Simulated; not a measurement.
# Settings and their price: random alloy of the zinc-blende GaAs-GaSb line, x = 0.875 (64 atoms)

The cell holds 64 atoms: 32 Ga, 28 Sb and 4 As. Its edges and angles: a = 12.305 Å, b = 12.305 Å, c = 12.305 Å, α = 90.0°, β = 90.0°, γ = 90.0°. It derives from GaAs and GaSb. Zinc-blende GaAs-GaSb: 64 atoms, 28 of 32 As sites given to Sb at random, cell and internal coordinates interpolated linearly between the end members (Vegard's rule); not relaxed, displaced by a Gaussian of 0.02 Å. Lattice constants are starting values near those of PBE.

Geometry: as built.

Reference run: Kohn-Sham DFT, PBE, PAW (set soft_2), plane waves, cutoff 420 eV, Γ point, fermi-dirac smearing of 0.025 eV.

- r.m.s. force component: 0.2874 eV/Å
- pressure: 1.476 GPa
- spacing of highest filled and lowest empty level: 0.0275 eV
- SCF cycles: 11
- time: 61 s on 4 threads of Arm Neoverse V1, shared host

Variants, in no order:
A. k-mesh 2×2×2
B. support functions medium
C. functional PBEsol
D. cutoff 250 eV

Q: Order the variants from the smallest to the largest r.m.s. change of the forces.

B, C, D, A.

| variant | Δ force, r.m.s. (meV/Å) | share of r.m.s. force (%) |
| --- | --- | --- |
| B. support functions medium | 0.321 | 0.112 |
| C. functional PBEsol | 12.6 | 4.40 |
| D. cutoff 250 eV | 21.3 | 7.40 |
| A. k-mesh 2×2×2 | 32.7 | 11.4 |

[Hosts, paths, dates, database ids (printed as entryN), source tags and the programs' standing remarks are cut or masked in the printed files.]
